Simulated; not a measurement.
## Random alloy of the zinc-blende InAs-InSb line, x = 0.625 (64 atoms): cost and accuracy of settings

One fixed geometry of random alloy of the zinc-blende InAs-InSb line, x = 0.625 (64 atoms) is solved on a ladder of settings. A setting counts as converged where the r.m.s. difference of forces stays under 1 % of the r.m.s. force.

Main program and level: unnamed code; Kohn-Sham DFT, PBE, PAW (set soft_2), plane waves.

## (1) The structure

The cell holds 64 atoms: 32 In, 12 As and 20 Sb. Cell: a = 12.930 Å, b = 12.930 Å, c = 12.930 Å, α = 90.0°, β = 90.0°, γ = 90.0°. It derives from InAs and InSb. Zinc-blende InAs-InSb: 64 atoms, 20 of 32 As sites given to Sb at random, cell and internal coordinates interpolated linearly between the end members (Vegard's rule); not relaxed, displaced by a Gaussian of 0.02 Å. Lattice constants are starting values near those of PBE.

What the set-up can't give: The host structure and its lattice constant were typed by rule, without a check against the phase diagram. Only the Γ point is sampled in the main run, in a cell whose shortest periodic width is 13 Å. Spin–orbit coupling is left out, which matters for the levels of the heavy elements.

## (2) Plane-wave single point

The first run fixes the reference, at a cutoff of 420 eV.

input.yaml

```yaml
crystal:
  lattice:
    - [12.93, 0.0, 0.0]
    - [0.0, 12.93, 0.0]
    - [0.0, 0.0, 12.93]
  atoms:
    - { symbol: In, position: [0.00251, 0.99905, 0.99918] }
    - { symbol: As, position: [0.12334, 0.12634, 0.12144] }
    - { symbol: In, position: [0.0027, 0.24882, 0.25049] }
    - { symbol: Sb, position: [0.12461, 0.37726, 0.37181] }
    - { symbol: In, position: [0.2495, 0.99941, 0.25175] }
    - { symbol: Sb, position: [0.3733, 0.12473, 0.37364] }
    - { symbol: In, position: [0.25007, 0.2509, 0.9983] }
    - { symbol: Sb, position: [0.37677, 0.37639, 0.12578] }
    - { symbol: In, position: [0.00139, 0.99894, 0.49981] }
    - { symbol: Sb, position: [0.12355, 0.12459, 0.62582] }
    - { symbol: In, position: [0.99893, 0.24939, 0.74894] }
    - { symbol: As, position: [0.12369, 0.37396, 0.87498] }
    - { symbol: In, position: [0.24827, 0.00036, 0.75257] }
    - { symbol: Sb, position: [0.37615, 0.1247, 0.87363] }
    - { symbol: In, position: [0.24884, 0.25262, 0.50008] }
    - { symbol: Sb, position: [0.37401, 0.3753, 0.62825] }
    - { symbol: In, position: [0.00019, 0.50095, 0.00046] }
    - { symbol: As, position: [0.12446, 0.62323, 0.12446] }
    - { symbol: In, position: [0.99968, 0.75091, 0.2513] }
    - { symbol: As, position: [0.12644, 0.87544, 0.37637] }
    - { symbol: In, position: [0.24883, 0.50194, 0.25079] }
    - { symbol: Sb, position: [0.37454, 0.62576, 0.37488] }
    - { symbol: In, position: [0.25175, 0.75235, 0.00338] }
    - { symbol: Sb, position: [0.37284, 0.87277, 0.12422] }
    - { symbol: In, position: [0.00025, 0.50136, 0.50049] }
    - { symbol: Sb, position: [0.12187, 0.62453, 0.62628] }
    - { symbol: In, position: [0.00036, 0.75118, 0.74966] }
    - { symbol: Sb, position: [0.12469, 0.87529, 0.87563] }
    - { symbol: In, position: [0.25031, 0.50018, 0.74896] }
    - { symbol: Sb, position: [0.37558, 0.62519, 0.87675] }
    - { symbol: In, position: [0.25185, 0.75029, 0.49942] }
    - { symbol: As, position: [0.37401, 0.87566, 0.62512] }
    - { symbol: In, position: [0.49947, 7.0e-05, 0.99904] }
    - { symbol: As, position: [0.62608, 0.12431, 0.12689] }
    - { symbol: In, position: [0.50062, 0.25092, 0.24831] }
    - { symbol: Sb, position: [0.62526, 0.37615, 0.37352] }
    - { symbol: In, position: [0.74959, 5.0e-05, 0.24788] }
    - { symbol: Sb, position: [0.87549, 0.12631, 0.37367] }
    - { symbol: In, position: [0.75054, 0.24797, 0.99994] }
    - { symbol: Sb, position: [0.8725, 0.37673, 0.12563] }
    - { symbol: In, position: [0.49996, 0.9988, 0.50197] }
    - { symbol: Sb, position: [0.62804, 0.12213, 0.62691] }
    - { symbol: In, position: [0.50252, 0.25052, 0.74814] }
    - { symbol: Sb, position: [0.62634, 0.37472, 0.87407] }
    - { symbol: In, position: [0.7481, 0.00085, 0.75123] }
    - { symbol: As, position: [0.87404, 0.12581, 0.87323] }
    - { symbol: In, position: [0.75124, 0.25007, 0.49971] }
    - { symbol: Sb, position: [0.87484, 0.37634, 0.62616] }
    - { symbol: In, position: [0.50082, 0.50021, 0.00012] }
    - { symbol: Sb, position: [0.62596, 0.62536, 0.12606] }
    - { symbol: In, position: [0.49952, 0.74623, 0.25161] }
    - { symbol: As, position: [0.62838, 0.87568, 0.37485] }
    - { symbol: In, position: [0.74979, 0.49982, 0.25003] }
    - { symbol: As, position: [0.87326, 0.6242, 0.37346] }
    - { symbol: In, position: [0.75038, 0.74954, 0.00077] }
    - { symbol: As, position: [0.87473, 0.87653, 0.12533] }
    - { symbol: In, position: [0.50339, 0.49707, 0.499] }
    - { symbol: Sb, position: [0.62639, 0.62891, 0.62462] }
    - { symbol: In, position: [0.50007, 0.74965, 0.75206] }
    - { symbol: As, position: [0.62456, 0.87605, 0.87451] }
    - { symbol: In, position: [0.74803, 0.50048, 0.75078] }
    - { symbol: As, position: [0.877, 0.62483, 0.87405] }
    - { symbol: In, position: [0.75087, 0.75037, 0.50043] }
    - { symbol: Sb, position: [0.87489, 0.87679, 0.62557] }
kpoints:
  mp_grid: { grid: [1, 1, 1] }
hamiltonian:
  xc: pbe
scf:
  occupations: { method: fermi_dirac, width: 0.025 }
output:
  forces: true
  stress: true
  populations: intrinsic
  dos:
    method: { smearing: { sigma: 0.08 } }
    de: 0.1
    projected: { site_lists: { As: [As], In: [In], Sb: [Sb] } }
  eigenvalues: true
  bader: true
  write_density: true
  write_potential: true
  volumetric_format: npy
  elf: true
```

The run is started by

```console
dft run input.yaml --threads 4 --pin off --max-ram 8192MiB --backend cpu --events-out ev --progress --plain --runs-dir out
```

Numbers of over 12 decimals in the logs are rounded to 6 here.

The log of the run:

```text
Engine: dft, aarch64-unknown-linux-gnu
Pseudopotentials: kind: paw
Pseudopotential: In, paw, valence charge 13, recommended cutoff 420 eV (normal), In.paw
Pseudopotential: As, paw, valence charge 15, recommended cutoff 420 eV (normal), As.paw
Pseudopotential: Sb, paw, valence charge 15, recommended cutoff 420 eV (normal), Sb.paw
[... 5 lines on functional and potentials left out ...]
Crystal: 64 atoms, lattice volume = 2161.701 Å³
Basis set: ecut = 420 eV, 42211 PW (Γ), exchange–correlation on 180×180×180 points (8 copies of the dense FFT grid, shifted against one another)
Bands: 538, of which v1, the nominal top of the filled ones, is band 448 counted from 1 (447 counted from 0)
Symmetry: 1 space group operations
Space group: P1 (ITA 1), of the structure as read, at distance tolerance 1.3e-4 Å
k-points: 1
[... 7 lines on functional and potentials left out ...]
Initial density: superposition of atomic densities (neutral atoms: chi_scale 0, normalization atom), corrected by the library's trained network
Initial wavefunctions: pseudopotential atomic-orbital guess
Functional: x = pbe(κ = 0.804, μ = 0.219515), c = pbe(β = 0.066725)
SCF iter   1: F=—  HF=-367098.221681 eV  |F-HF|=—  |Δ(HF+E_count)|=         —  Δρ=1.26e-3  dr2=7.96e-2  ethr=1.77e-3  ⟨swp⟩=6.0  Hψ=1947  notcnv=0  defer=45
preconditioner: auto → LDOS  [metal: Δε(μ)=0.027 eV  Ē_g=13.251 eV  σ=0.025 eV  W_gap=0.24  n_scr=460 (ndim 8)  ℏωp=19.2 eV  f_vac=0.127  D(μ)=49.79/eV (n_scr^D=304)  β→1.0]
SCF iter   2: F=—  HF=-367098.152944 eV  |F-HF|=—  |Δ(HF+E_count)|=   6.87e-2  Δρ=1.04e-3  dr2=2.15e-2  ethr=8.89e-6  ⟨swp⟩=2.0  Hψ=1018  notcnv=0  defer=79
SCF iter   3: F=—  HF=-367098.146810 eV  |F-HF|=—  |Δ(HF+E_count)|=   6.13e-3  Δρ=3.13e-4  dr2=3.63e-3  ethr=2.40e-6  ⟨swp⟩=2.0  Hψ=858  notcnv=0  defer=79
SCF iter   4: F=—  HF=-367098.146493 eV  |F-HF|=—  |Δ(HF+E_count)|=   3.17e-4  Δρ=1.20e-4  dr2=9.74e-4  ethr=4.05e-7  ⟨swp⟩=2.0  Hψ=748  notcnv=0  defer=79
SCF iter   5: F=—  HF=-367098.146392 eV  |F-HF|=—  |Δ(HF+E_count)|=   1.01e-4  Δρ=6.25e-5  dr2=3.74e-4  ethr=1.09e-7  ⟨swp⟩=2.0  Hψ=745  notcnv=0  defer=79
SCF iter   6: F=—  HF=-367098.146386 eV  |F-HF|=—  |Δ(HF+E_count)|=   6.70e-6  Δρ=2.58e-5  dr2=7.90e-5  ethr=4.18e-8  ⟨swp⟩=2.0  Hψ=709  notcnv=0  defer=79
SCF iter   7: F=—  HF=-367098.147125 eV  |F-HF|=—  |Δ(HF+E_count)|=   7.39e-4  Δρ=1.40e-5  dr2=1.04e-5  ethr=8.81e-9  ⟨swp⟩=2.0  Hψ=870  notcnv=0  defer=79
SCF iter   8: F=—  HF=-367098.147123 eV  |F-HF|=—  |Δ(HF+E_count)|=   1.87e-6  Δρ=5.17e-6  dr2=1.78e-6  ethr=1.16e-9  ⟨swp⟩=2.0  Hψ=893  notcnv=0  defer=79
SCF iter   9: F=—  HF=-367098.147123 eV  |F-HF|=—  |Δ(HF+E_count)|=   1.44e-8  Δρ=2.48e-6  dr2=4.66e-7  ethr=1.99e-10  ⟨swp⟩=2.0  Hψ=908  notcnv=0  defer=79
SCF iter  10: F=—  HF=-367098.147123 eV  |F-HF|=—  |Δ(HF+E_count)|=   7.85e-8  Δρ=1.15e-6  dr2=1.28e-7  ethr=5.20e-11  ⟨swp⟩=2.0  Hψ=908  notcnv=0  defer=79
SCF iter  11: F=-367098.147123 eV  HF=-367098.147123 eV  |F-HF|=1.66e-8  |Δ(HF+E_count)|=   2.24e-8  Δρ=5.64e-7  dr2=2.05e-8  ethr=1.12e-11  ⟨swp⟩=16.0  Hψ=4222  notcnv=0
SCF 1 converged in 11 iterations: F = -367098.147123 eV  dr2 = 2.05e-8
  greatest PAW one-centre occupation: 0.999 electrons in one spin orbital (limit 2), on the As atom at site 51 (counted from 0), in its partial waves of l = 2
SCF converged after 11 iterations
Free energy (F): -367098.147123 eV
Harris-Foulkes:  -367098.147123 eV  (|F-HF|=1.66e-8)
Internal energy: -367098.054582 eV  (E = F + TS)
E sigma→0 (E₀):  -367098.100852 eV
Entropy (-TS):   -0.092541 eV (-1.446 meV/atom)
Fermi energy:    6.756242 eV
--- Per-component energies (eV) ---
  E_band       = -9579.451510
  E_kinetic    = 13143.248998
  E_local      = -106381.855182  (includes V_loc(G=0)·N_el)
  E_nonlocal   = 10957.493824
  E_hartree    = 47796.552185
  E_xc         = -10591.640553
  E_vxc        = -6030.292862  (∫ρ·V_xc dr)
  E_paw        = -246512.187927  (= ΣΔE_a)
  E_vpaw       = -16861.155662  (= ΣTr[D̂ρ^β])
  E_aug_tail   = 0.000877  (compensation charges beyond the density's cutoff)
  E_ewald      = -75509.666804
  E_smearing   = -0.092541  (= −TS)
  E_closure    = 0.000000  (closes the sum)
  Σ components = -367098.147123   (vs F -367098.147123, Δ=0.00e0)
--- Forces (eV/Å), atoms counted from 1 ---
  atom   1  In    -0.82800995     0.64662166     0.57452576
  atom   2  As     0.15424064    -0.06955389     0.19154614
  atom   3  In     0.23296478    -0.35364105    -0.75890974
  atom   4  Sb    -0.03072658    -0.03599113     0.30342481
  atom   5  In    -1.03730574    -0.02859763    -0.22842942
  atom   6  Sb     0.22671537     0.14689591     0.20579780
  atom   7  In    -0.83553503     0.06575906     0.06044267
  atom   8  Sb    -0.30791961     0.00109607    -0.12807846
  atom   9  In     0.37935791    -0.37669974    -0.55253194
  atom  10  Sb     0.21310114     0.06040726    -0.13293359
  atom  11  In    -0.00405651     0.05906496     1.07089118
  atom  12  As     0.02158798     0.09751272    -0.05436550
  atom  13  In     0.58384462    -0.45384492    -0.67853511
  atom  14  Sb     0.00768644     0.17740763    -0.01159087
[...]
atom  63  In     0.16810291     0.07252561    -1.08037801
  atom  64  Sb    -0.03886295    -0.05424645     0.00117512
  max |Σ_I F_I| component: 6.61e-5 eV/Å
--- Stress (GPa, compression-positive) ---
        1.096221       0.059962      -0.084197
        0.059962       1.110139       0.114018
       -0.084197       0.114018       1.103854
  P = ⅓ Tr σ = 1.1034 GPa (11.034 kbar)
--- Band table (eV) ---
  k-point 0: bands = ["-28.1732", "-28.1717", "-28.1699", "-28.1678", [... 522 levels ...], "11.4053", "11.4137", "11.4243", "11.4355", "11.4419", "11.4531", "11.4630", "11.4733", "11.4815", "11.4977", "11.5287", "11.5503"]
--- intrinsic populations: 64 sites ---
  site symbol       q [e]
     0     In     12.8195
     1     As     15.2577
     2     In     12.9617
[...]
63     Sb     14.9488
  spilling = 0.000000 (of n_electrons = 896.000000)
--- Bader charges: 64 sites ---
  site symbol  charge [e]  shift [e]
     0     In      0.6542     0.0005
     1     As     -0.7364     0.0004
     2     In      0.5391     0.0005
[...]
63     Sb     -0.4549     0.0005
  estimated error of the sums over rays = 4.7e-4 e
```

Elapsed: 5.7 min, on 4 threads of Arm Neoverse N1, shared host; peak memory 3.3 GiB.

The column dr2 measures how far the density is from self-consistency, as an energy; F and HF (Harris–Foulkes) agree once it is small.

Read from the output:

| Quantity | Value |
| --- | --- |
| free energy | -367098.1471 eV |
| free energy per atom | -5735.9085 eV/atom |
| SCF cycles | 11 |
| pressure | 1.103 GPa |
| r.m.s. force component | 0.3859 eV/Å |
| longest force | 1.234 eV/Å |
| Fermi energy | 6.756 eV |
| levels partly filled by over 2 per cent | 3 |

The r.m.s. force component of 0.39 eV/Å and the pressure of 1.1 GPa set the scale for the differences below.

## (3) Support functions low

With localised support functions most steps grow linearly with size, though the diagonalisation grows faster unless the density matrix is cut; this run measures error and cost at this size.

This step: Kohn-Sham DFT, PBE, PAW (set soft_2), localised support functions (low).

input.yaml, the sections that differ from step 2:

```yaml
scf:
  occupations: { method: fermi_dirac, width: 0.025 }
  eigensolver: { kind: { support_functions: { accuracy: low } } }
  max_iter: 150
output:
  forces: true
  stress: true
  populations: true
  dos:
    method: { smearing: { sigma: 0.08 } }
    de: 0.1
    projected: { site_lists: { As: [As], In: [In], Sb: [Sb] } }
# crystal, kpoints, hamiltonian: as in step 2
```

The log of the run:

```text
Warning: scf.eigensolver.kind.support_functions: disabling space-group detection — the functions' gradient is summed over unrotated k-points, so no spatial operation reduces the k-mesh or symmetrises the density; time reversal is kept, so that k and −k are solved as one point where they differ and the mesh holds both, and exact exchange and, on two spinor components, a DFT+U term hold to it where the run has them: [...]
settings of this run that can trade accuracy for cost: scf.eigensolver.kind.support_functions; scf.eigensolver.kind.support_functions.accuracy: low [...]
[...]
Crystal: 64 atoms, lattice volume = 2161.701 Å³
Basis set: ecut = 420 eV, 42211 PW (Γ), exchange–correlation on 180×180×180 points (8 copies of the dense FFT grid, shifted against one another)
Bands: 538, of which v1, the nominal top of the filled ones, is band 448 counted from 1 (447 counted from 0)
Symmetry: 1 space group operations
k-points: 1
[...]
SCF iter   1: F=—  HF=-367058.155943 eV  |F-HF|=—  |Δ(HF+E_count)|=         —  Δρ=2.49e-2  dr2=1.09e1  ethr=1.00e-1
[...]
SCF iter  11: F=—  HF=-367098.215894 eV  |F-HF|=—  |Δ(HF+E_count)|=   4.17e-3  Δρ=1.61e-5  dr2=7.75e-6  ethr=8.07e-9  κ⁻¹=2.9e-6(r=7)
SCF iter  12: F=-367098.218920 eV  HF=-367098.218924 eV  |F-HF|=4.04e-6  |Δ(HF+E_count)|=   3.03e-3  Δρ=7.07e-6  dr2=1.49e-6  ethr=8.65e-10
SCF 1 converged in 12 iterations: F = -367098.249406 eV  dr2 = 1.49e-6
[...]
output.dos: on the support functions the solved levels are converged up to 4.031 eV from the Fermi level, so that the curves end at 3.565 eV, below the run's highest bands: a larger scf.n_extra_bands or scf.max_iter (beside forces or a stress its default or more) can extend them
SCF converged after 12 iterations
Stability not checked: this state was not tested for a lower state beside it, because the mixer in use, unlike msr1, does not test its closes by its own steps (another_mixer; see scf.mixing.algorithm and scf.lower_state_search)
Free energy (F): -367098.249406 eV
[...]
Internal energy: -367098.156888 eV  (E = F + TS)
E sigma→0 (E₀):  -367098.203147 eV
Entropy (-TS):   -0.092518 eV (-1.446 meV/atom)
Fermi energy:    6.756180 eV
[...]
Σ components = -367098.249406   (vs F -367098.249406, Δ=0.00e0)
--- Forces (eV/Å), atoms counted from 1 ---
  atom   1  In    -0.82818023     0.64656238     0.57462461
  atom   2  As     0.15423032    -0.06948492     0.19140107
  atom   3  In     0.23259547    -0.35341366    -0.75847512
  atom   4  Sb    -0.03083491    -0.03631707     0.30309638
[...]
atom  64  Sb    -0.03915753    -0.05467788     0.00136914
  max |Σ_I F_I| component: 4.06e-3 eV/Å
--- Stress (GPa, compression-positive) ---
        1.098450       0.060430      -0.083899
        0.060430       1.112552       0.114544
       -0.083899       0.114544       1.105985
  P = ⅓ Tr σ = 1.1057 GPa (11.057 kbar)
--- Band table (eV) ---
[...]
guard bands above this table: 37 of the run's 538 bands (output.publish_guard_bands: true publishes all)
--- Löwdin populations: 64 sites ---
  site symbol       q [e]
     0     In     12.7945
     1     As     15.2515
     2     In     12.9330
[...]
63     Sb     14.9365
  spilling = 0.001344 (of n_electrons = 896.000000)
[...]
```

Elapsed: 5.1 min, on 4 threads; peak memory 3.9 GiB; 20 min of CPU time.

The program notes that the band table was not solved further than the SCF left it and it switched symmetry off.

Keys that differ from the reference: support_functions.accuracy = "low" and scf.max_iter = 150.

Forces differ from the reference by 0.29 meV/Å r.m.s., 0.074 % of their size, well within a tolerance of 1 %; the energy by -1.6 meV/atom. The two runs also began from different starting densities, which bears on cycles and time.

## (4) Cutoff 500 eV

A higher cutoff tests whether the basis of the reference is converged. It goes from 420 to 500 eV.

This step: Kohn-Sham DFT, PBE, PAW (set soft_2), plane waves.

input.yaml, the sections that differ from step 3:

```yaml
scf:
  occupations: { method: fermi_dirac, width: 0.025 }
output:
  forces: true
  stress: true
  populations: true
  dos:
    method: { smearing: { sigma: 0.08 } }
    de: 0.1
    projected: { site_lists: { As: [As], In: [In], Sb: [Sb] } }
  eigenvalues: true
basis:
  ecutwfc: "500 eV"
# crystal, kpoints, hamiltonian: as in step 3
```

The log of the run:

```text
[...]
Crystal: 64 atoms, lattice volume = 2161.701 Å³
Basis set: ecut = 500 eV, 54891 PW (Γ), exchange–correlation on 192×192×192 points (8 copies of the dense FFT grid, shifted against one another)
Bands: 538, of which v1, the nominal top of the filled ones, is band 448 counted from 1 (447 counted from 0)
Symmetry: 1 space group operations
[...]
k-points: 1
[...]
SCF iter   1: F=—  HF=-367098.296433 eV  |F-HF|=—  |Δ(HF+E_count)|=         —  Δρ=1.25e-3  dr2=7.99e-2  ethr=1.77e-3  ⟨swp⟩=6.0  Hψ=1943  notcnv=0  defer=17
[...]
SCF iter  10: F=—  HF=-367098.223364 eV  |F-HF|=—  |Δ(HF+E_count)|=   8.29e-8  Δρ=1.17e-6  dr2=1.36e-7  ethr=5.52e-11  ⟨swp⟩=2.0  Hψ=869  notcnv=0  defer=79
SCF iter  11: F=-367098.223364 eV  HF=-367098.223364 eV  |F-HF|=2.03e-8  |Δ(HF+E_count)|=   2.13e-8  Δρ=6.31e-7  dr2=2.36e-8  ethr=1.12e-11  ⟨swp⟩=13.0  Hψ=2794  notcnv=0
SCF 1 converged in 11 iterations: F = -367098.223364 eV  dr2 = 2.36e-8
[...]
SCF converged after 11 iterations
Free energy (F): -367098.223364 eV
[...]
Internal energy: -367098.130822 eV  (E = F + TS)
E sigma→0 (E₀):  -367098.177093 eV
Entropy (-TS):   -0.092542 eV (-1.446 meV/atom)
Fermi energy:    6.756091 eV
[...]
Σ components = -367098.223364   (vs F -367098.223364, Δ=0.00e0)
--- Forces (eV/Å), atoms counted from 1 ---
  atom   1  In    -0.82783820     0.64646166     0.57439132
  atom   2  As     0.15419803    -0.06952940     0.19150988
  atom   3  In     0.23294801    -0.35359959    -0.75866433
  atom   4  Sb    -0.03070532    -0.03599252     0.30330117
[...]
atom  64  Sb    -0.03882060    -0.05426159     0.00115835
  max |Σ_I F_I| component: 9.02e-5 eV/Å
--- Stress (GPa, compression-positive) ---
        1.091487       0.059947      -0.084154
        0.059947       1.105403       0.113967
       -0.084154       0.113967       1.099120
  P = ⅓ Tr σ = 1.0987 GPa (10.987 kbar)
--- Band table (eV) ---
[...]
--- Löwdin populations: 64 sites ---
  site symbol       q [e]
     0     In     12.7947
     1     As     15.2513
     2     In     12.9333
[...]
63     Sb     14.9363
  spilling = 0.001342 (of n_electrons = 896.000000)
```

It took 1.9 min on 4 threads; peak memory 4.1 GiB; 7.4 min of CPU time.

Forces differ from the reference by 0.1 meV/Å r.m.s., 0.026 % of their size, well within a tolerance of 1 %; the energy by -1.2 meV/atom.

(Continued in part 2 of 3.)

[Logs are printed without paths, hosts, clocks, repeated set-up lines and the standing remarks that a program may print on its own settings, such as how far it seeks lower states.]

[Hosts, paths, dates, database ids (printed as entryN), source tags and the programs' standing remarks are cut or masked in the printed files.]
